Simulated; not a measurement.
## 3-layer 2H-TaSeTe (2H stacking) in a perpendicular field

Wanted: the out-of-plane response of the 3-layer 2H-TaSeTe (2H stacking). A positive field points along +c.

Calculated with an electronic-structure code; plane-wave DFT, r2SCAN-D4, built-in PAW.

**1. The structure**

The cell holds 9 atoms: 3 Te, 3 Ta and 3 Se. Cell: a = 3.722 Å, b = 3.722 Å, c = 66.022 Å, α = 90.0°, β = 90.0°, γ = 120.0°. Regions: layer 1: 2H-TaSeTe, 3 atoms (1 Te, 1 Ta and 1 Se); layer 2: 2H-TaSeTe, 3 atoms (1 Te, 1 Ta and 1 Se); layer 3: 2H-TaSeTe, 3 atoms (1 Te, 1 Ta and 1 Se). Vacuum lies along c.

**2. Relaxation**

The starting cell is a guess, so the in-plane lattice and the atoms are relaxed first, with the slab cut off from its images along the normal.

File input.yaml:

```yaml
crystal:
  lattice:
    - [3.72226, 0.0, 0.0]
    - [-1.86113, 3.2235717195, 0.0]
    - [0.0, 0.0, 66.022325551]
  atoms:
    - { symbol: Te, position: [0.3333333333, 0.6666666667, 0.3672999974] }
    - { symbol: Ta, position: [0.0, 0.0, 0.3974656381], spin: 1.0 }
    - { symbol: Se, position: [0.3333333333, 0.6666666667, 0.4234543636] }
    - { symbol: Te, position: [0.0, 0.0, 0.4719228169] }
    - { symbol: Ta, position: [0.3333333333, 0.6666666667, 0.5020884577], spin: 1.0 }
    - { symbol: Se, position: [0.0, 0.0, 0.5280771831] }
    - { symbol: Te, position: [0.3333333333, 0.6666666667, 0.5765456364] }
    - { symbol: Ta, position: [0.0, 0.0, 0.6067112772], spin: 1.0 }
    - { symbol: Se, position: [0.3333333333, 0.6666666667, 0.6327000026] }
  periodic: [true, true, false]
magnetization:
  spin_polarized: true
kpoints:
  mp_grid: { grid: [12, 12, 1] }
hamiltonian:
  xc: r2scan
  dispersion: d4
scf:
  occupations: { method: fermi_dirac, width: 0.05 }
  convergence: { dr2_threshold: 1.0e-09 }
relax:
  f_tol: 0.004
  max_steps: 90
  cell: {}
output:
  write_potential: true
  write_density: true
  volumetric_format: npy
```

Started as:

```console
$ dft run input.yaml --threads 4 --pin off --max-ram 12288MiB --backend cpu --events-out ev --progress --plain --runs-dir out
```

Numbers of over 12 decimals in the logs are rounded to 6 here.

Log:

```text
Warning: relax.cell: scf.convergence.dr2_threshold = 1e-9 eV is looser than the 1.18815268657e-10 eV advised for a relaxation that steers and ends on the stress (1e-10 eV for each atom of the cell: 9, times the square of relax.cell.stress_2d_tol = 0.05 N/m over 27.5 Å (the atoms' height at the walk's start and 5 Å past either face), 1.817e-2 GPa, over a crystal's default 0.05). What an SCF threshold leaves in a stress goes as its square root, and in the free energy as the threshold itself, and one threshold admits the most on a small cell: [figures from the program's tests cut] Set scf.convergence.dr2_threshold to 1.18815268657e-10 eV or tighter. [rest of the remark cut]
Engine: dft, aarch64-unknown-linux-gnu
Pseudopotentials: kind: paw
Pseudopotential: Te, paw, valence charge 16, recommended cutoff 500 eV (meta_gga), Te.paw
Pseudopotential: Ta, paw, valence charge 13, recommended cutoff 500 eV (meta_gga), Ta.paw
Pseudopotential: Se, paw, valence charge 16, recommended cutoff 500 eV (meta_gga), Se.paw
Functional definition: r2SCAN
  parameter k0 = 0.174
  parameter k1 = 0.065
  parameter a1 = 4.9479
  exchange = r2scan_x(k0 = k0, k1 = k1, a1 = a1)
  correlation = r2scan_c
Crystal: 9 atoms, lattice volume = 792.200 Å³
Basis set: ecut = 500 eV, 20125 PW (Γ), exchange–correlation on 120×120×1944 points (64 copies of the dense FFT grid, shifted against one another)
Bands: 83, of which v1, the nominal top of the filled ones, is band 68 counted from 1 (67 counted from 0)
Symmetry: 6 space group operations
Space group: P3m1 (ITA 156), of the structure as read, at distance tolerance 9.3e-5 Å
Magnetic group: BNS 156.49 (UNI 1279), of the structure as read, at distance tolerance 9.3e-5 Å
k-points: 19 of 144 (time reversal used)
Non-local potential: Te, projectors of the file, l = 0: 2, l = 1: 2, l = 2: 2, l = 3: 2
Non-local potential: Ta, projectors of the file, l = 0: 3, l = 1: 2, l = 2: 2, l = 3: 1
Non-local potential: Se, projectors of the file, l = 0: 2, l = 1: 2, l = 2: 3, l = 3: 1
PAW form: soft (Blöchl's): semilocal exchange-correlation on the pseudo side does not see the compensation charge
PAW frozen core: Te, regenerated for the run's functional (the file was generated under x = pbe(κ = 0.804, μ = 0.219515), c = pbe(β = 0.066725))
PAW frozen core: Ta, regenerated for the run's functional (the file was generated under x = pbe(κ = 0.804, μ = 0.219515), c = pbe(β = 0.066725))
PAW frozen core: Se, regenerated for the run's functional (the file was generated under x = pbe(κ = 0.804, μ = 0.219515), c = pbe(β = 0.066725))
PAW one-centre angular grid: Te, 590 points (default); XC on 160 Gauss nodes
PAW one-centre angular grid: Ta, 590 points (default); XC on 160 Gauss nodes
PAW one-centre angular grid: Se, 590 points (default); XC on 160 Gauss nodes
Initial density: superposition of atomic densities (neutral atoms: chi_scale 0, normalization atom)
Starting moments: Σ|m| = 3 μB on 3 of 9 sites
Initial wavefunctions: pseudopotential atomic-orbital guess
Functional: x = r2scan, c = r2scan; τ floored in thin density (d = 2e-4 eV/Å³)
SCF iter   1: F=—  HF=-67257.554396 eV  |F-HF|=—  |Δ(HF+E_count)|=         —  Δρ=9.75e-3 (↑9.75e-3 ↓9.01e-3)  dr2=4.52e0  dr2_τ=3.37e-2  dr2_m=5.44e-2  M=2.310 μB ∫|m|=2.778 μB  β_m=1.00  ethr=3.10e-3  ⟨swp⟩=14.8  Hψ=17487  notcnv=0  defer=5
Mixer restart at iter 1: flushing history
preconditioner: auto → LDOS  [metal: Δε(μ)=0.021 eV  Ē_g=7.973 eV  σ=0.050 eV  W_gap=0.11  n_scr=120 (ndim 8)  ℏωp=9.4 eV  f_vac=0.677  D(μ)=4.27/eV (n_scr^D=20)]
spin=Collinear: LDOS preconditioning applied to the charge; magnetization (m = ρ↑ − ρ↓) channel mixes plain (no charge-response kernel on spin).
SCF iter   2: F=—  HF=-67257.429612 eV  |F-HF|=—  |Δ(HF+E_count)|=   1.25e-1  Δρ=6.66e-3 (↑6.08e-3 ↓6.66e-3)  dr2=1.87e0  dr2_τ=1.08e-2  dr2_m=6.87e-3  M=2.630 μB ∫|m|=3.013 μB  β_m=0.31  ethr=3.10e-3  ⟨swp⟩=2.8  Hψ=4910  notcnv=0  defer=232  κ⁻¹=1.0e0(r=1)
SCF iter   3: F=—  HF=-67257.283040 eV  |F-HF|=—  |Δ(HF+E_count)|=   1.47e-1  Δρ=3.58e-3 (↑3.33e-3 ↓3.58e-3)  dr2=2.02e-1  dr2_τ=3.34e-3  dr2_m=2.71e-2  M=2.809 μB ∫|m|=3.192 μB  β_m=0.81  ethr=1.39e-3  ⟨swp⟩=3.8  Hψ=5626  notcnv=0  defer=232  κ⁻¹=8.3e-2(r=2)
SCF iter   4: F=—  HF=-67257.382119 eV  |F-HF|=—  |Δ(HF+E_count)|=         —  Δρ=1.76e-3 (↑1.76e-3 ↓1.65e-3)  dr2=5.39e-2  dr2_τ=4.11e-4  dr2_m=2.66e-3  M=2.829 μB ∫|m|=3.216 μB  β_m=1.00  ethr=1.49e-4  ⟨swp⟩=3.1  Hψ=5862  notcnv=0  defer=240  κ⁻¹=8.3e-2(r=2)
SCF iter   5: F=—  HF=-67257.403873 eV  |F-HF|=—  |Δ(HF+E_count)|=   2.18e-2  Δρ=1.09e-3 (↑1.09e-3 ↓9.72e-4)  dr2=1.96e-2  dr2_τ=1.73e-4  dr2_m=2.63e-4  M=2.824 μB ∫|m|=3.235 μB  β_m=1.00  ethr=3.99e-5  ⟨swp⟩=2.2  Hψ=4331  notcnv=0  defer=240  κ⁻¹=5.0e-3(r=3)
SCF iter   6: F=—  HF=-67257.418133 eV  |F-HF|=—  |Δ(HF+E_count)|=   1.43e-2  Δρ=3.18e-4 (↑3.18e-4 ↓3.10e-4)  dr2=1.30e-3  dr2_τ=2.29e-5  dr2_m=4.88e-5  M=2.806 μB ∫|m|=3.264 μB  β_m=1.00  ethr=1.45e-5  ⟨swp⟩=3.2  Hψ=5820  notcnv=0  defer=240  κ⁻¹=4.2e-4(r=4)
SCF iter   7: F=—  HF=-67257.419375 eV  |F-HF|=—  |Δ(HF+E_count)|=   1.24e-3  Δρ=1.78e-4 (↑1.73e-4 ↓1.78e-4)  dr2=6.23e-4  dr2_τ=4.38e-6  dr2_m=3.27e-6  M=2.802 μB ∫|m|=3.263 μB  β_m=1.00  ethr=9.61e-7  ⟨swp⟩=2.8  Hψ=5088  notcnv=0  defer=240  κ⁻¹=5.5e-5(r=5)
SCF iter   8: F=—  HF=-67257.420091 eV  |F-HF|=—  |Δ(HF+E_count)|=   7.16e-4  Δρ=4.94e-5 (↑4.40e-5 ↓4.94e-5)  dr2=2.95e-5  dr2_τ=7.25e-7  dr2_m=3.12e-6  M=2.803 μB ∫|m|=3.255 μB  β_m=1.00  ethr=4.61e-7  ⟨swp⟩=3.0  Hψ=5237  notcnv=0  defer=240  κ⁻¹=1.6e-5(r=6)
SCF iter   9: F=—  HF=-67257.420157 eV  |F-HF|=—  |Δ(HF+E_count)|=   6.53e-5  Δρ=1.49e-5 (↑1.49e-5 ↓1.47e-5)  dr2=3.64e-6  dr2_τ=5.68e-8  dr2_m=3.74e-7  M=2.803 μB ∫|m|=3.254 μB  β_m=1.00  ethr=2.18e-8  ⟨swp⟩=3.5  Hψ=6742  notcnv=0  defer=240  κ⁻¹=3.1e-6(r=7)
SCF iter  10: F=—  HF=-67257.420159 eV  |F-HF|=—  |Δ(HF+E_count)|=   2.29e-6  Δρ=9.91e-6 (↑9.91e-6 ↓9.91e-6)  dr2=3.54e-6  dr2_τ=2.27e-8  dr2_m=8.52e-8  M=2.803 μB ∫|m|=3.254 μB  β_m=1.00  ethr=2.70e-9  ⟨swp⟩=3.6  Hψ=6985  notcnv=0  defer=240  κ⁻¹=3.0e-7(r=8)
SCF iter  11: F=—  HF=-67257.420160 eV  |F-HF|=—  |Δ(HF+E_count)|=   1.04e-6  Δρ=8.00e-6 (↑8.00e-6 ↓7.40e-6)  dr2=1.79e-6  dr2_τ=1.14e-8  dr2_m=2.12e-8  M=2.804 μB ∫|m|=3.256 μB  β_m=1.00  ethr=2.63e-9  ⟨swp⟩=1.9  Hψ=3905  notcnv=0  defer=240  κ⁻¹=1.3e-7(r=8)
[...]
Mixer restart at iter 8: flushing history
SCF iter   9: F=-67258.747728 eV  HF=-67258.747728 eV  |F-HF|=3.82e-7  |Δ(HF+E_count)|=   5.02e-9  Δρ=3.21e-7 (↑2.45e-7 ↓3.21e-7)  dr2=3.85e-7  dr2_τ=3.16e-11  dr2_m=4.81e-11  M=2.310 μB ∫|m|=2.462 μB  β_m=1.00  ethr=1.00e-12  ⟨swp⟩=2.1  Hψ=3903  notcnv=0  κ⁻¹=1.0e0(r=1)
SCF iter  10: F=-67258.747728 eV  HF=-67258.747728 eV  |F-HF|=4.77e-9  |Δ(HF+E_count)|=   4.32e-9  Δρ=7.59e-8 (↑5.82e-8 ↓7.59e-8)  dr2=3.59e-9  dr2_τ=2.60e-12  dr2_m=1.39e-12  M=2.310 μB ∫|m|=2.462 μB  β_m=1.00  ethr=1.00e-12  ⟨swp⟩=2.0  Hψ=3733  notcnv=0  κ⁻¹=1.8e-3(r=2)
SCF iter  11: F=-67258.747728 eV  HF=-67258.747728 eV  |F-HF|=4.28e-9  |Δ(HF+E_count)|=  2.91e-11  Δρ=8.42e-8 (↑6.64e-8 ↓8.42e-8)  dr2=4.78e-9  dr2_τ=4.09e-12  dr2_m=1.22e-12  M=2.310 μB ∫|m|=2.462 μB  β_m=1.00  ethr=1.00e-12  ⟨swp⟩=2.5  Hψ=3469  notcnv=0  κ⁻¹=1.8e-4(r=3)
SCF iter  12: F=-67258.747728 eV  HF=-67258.747728 eV  |F-HF|=1.99e-9  |Δ(HF+E_count)|=  9.90e-10  Δρ=3.68e-8 (↑3.68e-8 ↓3.07e-8)  dr2=2.65e-10  dr2_τ=1.09e-12  dr2_m=2.09e-13  M=2.310 μB ∫|m|=2.462 μB  ethr=1.00e-12  ⟨swp⟩=11.6  Hψ=20440  notcnv=0
SCF 7 converged in 12 iterations: F = -67258.747728 eV  dr2 = 2.65e-10
relax step   7: F+E_penalty+E_count = -67258.74772792 eV  Δ(F+E_penalty+E_count) = +2.226e-3 eV  max|allowed force component| = 2.068e-3 eV/Å  Δτ_max = 0.0000 Å  P = -0.020 N/m  Ω = 731.861 Å³  fix = [c, alpha, beta]  reactions: c -0.000 N/m  stress off target by 2.00e-2 N/m on what of the cell is left free  SCF on the basis re-selected at this cell (its energy is not comparable with the rows above)  (12 SCF iters)
basis re-selected at this cell: Δ(F+E_penalty+E_count) = +2.226e-3 eV, ΔP = -0.011 N/m vs the last step (what re-selecting the basis moved, of the pressure what is left beyond the Pulay correction that the steps carried, after the strain that the cell walked since its last selection, with what the two solves' SCF thresholds leave and, on support functions, any second-order correction that the steps lacked; it is no measure of the basis error at this ecutwfc). The dense FFT grid was sized anew with the basis: this SCF ran on 27×27×486 points, the steps before it on 30×30×486, so part of this shift can come from that change (see relax.cell in the input reference). [rest of the remark cut]
WARN: The output density's exchange-correlation potential varies sharply where the density is thin. Do not read a vacuum level from v_tot or v_xc, or from such a field of the output density. On a cell that repeats whose density bears no net charge and no dipole along the vacuum's axis use v_es (v_loc + v_h of the components); under efield.dipole_correction with no amplitude use v_es + v_field, which holds any externa [...]
an SCF from ferrimagnetic starting moments (0.00, -1.00, 0.00, 0.00, 1.00, 0.00, 0.00, 1.00, 0.00 Bohr magnetons, atom by atom) was not made, so that it is not known whether that order lies lower: the deck asks for what bars it, or types moments that do (magnetization.spin_polarized, in the input reference, names some of the keys), or the run goes by scf.lower_state_search: light, the default, which as a rule tries one only behind a close that has lost an order of both signs, or on which an open d or half-filled 4f shell of a PAW file has lost a moment that was set nearer to Hund's than to what is left; [rest of the remark cut]
SCF converged after 12 iterations
Stability not checked: this state was not tested for a lower state beside it, because the mixer in use, unlike msr1, does not test its closes by its own steps (another_mixer; see scf.mixing.algorithm and scf.lower_state_search)
an eigenvalue changed by more than its tolerance at an iteration that met the thresholds in force, so the SCF went on 2 times, its first undamped step at iteration 8: the last check found none over its tolerance
Magnetization: 2.3103 μB (68.6551 up, 66.3449 down)
Absolute magnetization: 2.4675 μB (∫|ρ↑−ρ↓|, with the PAW one-centre terms)
Spin contamination: 0.0266 ħ² per cell (⟨S²⟩ above its minimum at these occupations)
Per-site moments (μB) at R_I (Å): [(0.000426547, 1.156198), (0.377417, 1.071703), (0.021612, 1.071703), (-0.000999733, 1.155924), (0.383406, 1.072343), (0.021256, 1.072343), (-0.00192092, 1.156429), (0.403069, 1.072737), (0.028009, 1.072737)]
Free energy (F): -67258.747728 eV
Harris-Foulkes:  -67258.747728 eV  (|F-HF|=1.99e-9)
Internal energy: -67258.718617 eV  (E = F + TS)
E sigma→0 (E₀):  -67258.733173 eV
Entropy (-TS):   -0.029111 eV (-3.235 meV/atom)
Fermi energy:    -5.125567 eV
--- Per-component energies (eV) ---
  E_band       = -4597.539916
  E_kinetic    = 2001.055244
  E_local      = -1471746.005181  (includes V_loc(G=0)·N_el)
  E_nonlocal   = -2673.707337
  E_hartree    = 734994.057721
  E_xc         = -1255.641114
  E_vxc        = -1320.513266  (∫ρ·V_xc dr)
  E_paw        = -45103.700672  (= ΣΔE_a)
  E_vpaw       = -915.934235  (= ΣTr[D̂ρ^β])
  E_aug_tail   = -0.000485  (compensation charges beyond the density's cutoff)
  E_vtau       = 69.455664  (kinetic-family band-sum trace: ∫τ·v_τ [+ j·A + Jᵃ·Aᵃ] dr)
  E_ewald      = 716532.978952
  E_disp       = -1.047160  (pairwise vdW)
  E_core_change = -6.708585  (= ΣΔE_core)
  E_smearing   = -0.029111  (= −TS)
  E_closure    = -0.000000  (closes the sum)
  Σ components = -67258.747728   (vs F -67258.747728, Δ=0.00e0)
--- Forces (eV/Å), atoms counted from 1 ---
  atom   1  Te     0.00000000     0.00000000     0.00059656
  atom   2  Ta     0.00000000     0.00000000    -0.00053462
  atom   3  Se     0.00000000     0.00000000     0.00023234
  atom   4  Te     0.00000000    -0.00000000     0.00062444
  atom   5  Ta     0.00000000    -0.00000000    -0.00092864
  atom   6  Se     0.00000000    -0.00000000     0.00030604
  atom   7  Te     0.00000000     0.00000000     0.00206594
  atom   8  Ta    -0.00000000     0.00000000    -0.00144565
  atom   9  Se     0.00000000     0.00000000    -0.00093433
  max |Σ_I F_I| component: 1.79e-5 eV/Å
--- 2D stress c σ (N/m, compression-positive) ---
       -0.019966      -0.000000      -0.000000
        0.000000      -0.019966       0.000000
       -0.000000       0.000000      -0.000000
  P = ½ c Tr σ = -0.0200 N/m
--- Band table (eV; the first three rows and the last of 38) ---
  k-point 0 ↑: bands = [... 64 lower, -5.9355, -5.9355, -4.9431, -4.6336, -4.4281, -2.2274, -2.2274, -2.2173, ... 11 higher]
  k-point 1 ↑: bands = [... 64 lower, -6.0488, -6.0398, -4.9885, -4.7565, -4.6127, -2.3541, -2.3247, -2.2977, ... 11 higher]
  k-point 2 ↑: bands = [... 64 lower, -6.2600, -6.1636, -5.2188, -5.1441, -5.1120, -2.8540, -2.7241, -2.5933, ... 11 higher]
  k-point 18 ↓: bands = [... 64 lower, -6.9221, -6.8842, -4.3316, -4.2677, -4.2081, -2.8575, -2.8392, -2.7981, ... 11 higher]
  the weakly bound empty levels are not read free of the cell's end (no_gap_told)
--- Relaxed structure (6 steps of the walk, 6 accepted, 1 SCFs on fresh bases) ---
  F+E_penalty+E_count = -67258.74772792 eV   max|allowed force component| = 2.068e-3 eV/Å   (the final SCF, on the basis selected at the relaxed cell)
  cell:  # Å, volume = 731.8607 Å³
    - [3.577696, -5.349924538375434e-18, 0]
    - [-1.788848, 3.098376, 0]
    - [0, 0, 66.022325551]
  atoms:
    - { symbol: Te, position: [0.333333, 0.666667, 0.369630] }
    - { symbol: Ta, position: [5.653911078307729e-19, -2.170189040133849e-17, 0.398327] }
    - { symbol: Se, position: [0.333333, 0.666667, 0.422196] }
    - { symbol: Te, position: [1.0958657127683428e-18, -2.1701890401338485e-17, 0.473592] }
    - { symbol: Ta, position: [0.333333, 0.666667, 0.502274] }
    - { symbol: Se, position: [-1.2443283909600584e-18, -2.1701890401338485e-17, 0.526182] }
    - { symbol: Te, position: [0.333333, 0.666667, 0.577572] }
    - { symbol: Ta, position: [-2.8242913613850795e-19, -2.170189040133852e-17, 0.606281] }
    - { symbol: Se, position: [0.333333, 0.666667, 0.630212] }
```

The job ended after 24 min (4 threads of Arm Neoverse V2, shared host; peak memory 4.8 GiB; 1.5 h of CPU time).

Step by step:

| step | energy less that of the first step (eV) | largest force component (eV/Å) | volume (Å³) |
| --- | --- | --- | --- |
| 1 | 0.0000 | 1.9914 | 792.20 |
| 2 | -1.1270 | 0.7479 | 765.48 |
| 3 | -1.3044 | 0.1576 | 717.91 |
| 4 | -1.3290 | 0.0425 | 733.15 |
| 5 | -1.3297 | 0.0110 | 731.90 |
| 6 | -1.3298 | 0.0020 | 731.86 |
| 7* | -1.3276 | 0.0021 | 731.86 |

Relaxation steps marked * repeat the geometry before them on a plane-wave basis chosen anew for their cell, so energy and pressure can jump there.

Forces are held to the 6 operations that the run works with; a distortion that breaks them can't arise in this run.

| cell as run | before | after | change |
| --- | --- | --- | --- |
| a (Å) | 3.722 | 3.578 | -3.9 % |
| b (Å) | 3.722 | 3.578 | -3.9 % |

The atoms that moved most (Å, along periodic axes as changes of fractional coordinates times the final cell, across vacuum about the mean position):

| atom | dx | dy | dz | length |
| --- | --- | --- | --- | --- |
| Se9 | 0.000 | 0.000 | -0.164 | 0.164 |
| Te1 | 0.000 | 0.000 | 0.154 | 0.154 |
| Se6 | 0.000 | 0.000 | -0.125 | 0.125 |
| Te4 | 0.000 | 0.000 | 0.110 | 0.110 |
| Se3 | 0.000 | 0.000 | -0.083 | 0.083 |
| Te7 | 0.000 | 0.000 | 0.068 | 0.068 |
| Ta2 | 0.000 | 0.000 | 0.057 | 0.057 |
| Ta8 | 0.000 | 0.000 | -0.028 | 0.028 |

This step gave:

```
energy at zero smearing : -67258.7332 eV
total moment            : 2.310 μB
```

Site moment by atom:

| atom | site moment (μB) |
| --- | --- |
| Te1 | 0.000 |
| Ta2 | 0.377 |
| Se3 | 0.022 |
| Te4 | -0.001 |
| Ta5 | 0.383 |
| Se6 | 0.021 |
| Te7 | -0.002 |
| Ta8 | 0.403 |
| Se9 | 0.028 |

The lattice constant a goes from 3.722 to 3.578 Å.

(Continued in part 2 of 3.)

[Logs are printed without paths, hosts, clocks, repeated set-up lines and the standing remarks that a program may print on its own settings, such as how far it seeks lower states.]

[Hosts, paths, dates, database ids (printed as entryN), source tags and the programs' standing remarks are cut or masked in the printed files.]

[Maps of the electrostatic potential energy from the program leave out the sawtooth potential of an applied field or a dipole correction, so their vacuum need not be flat; planar profiles and work functions include it.]
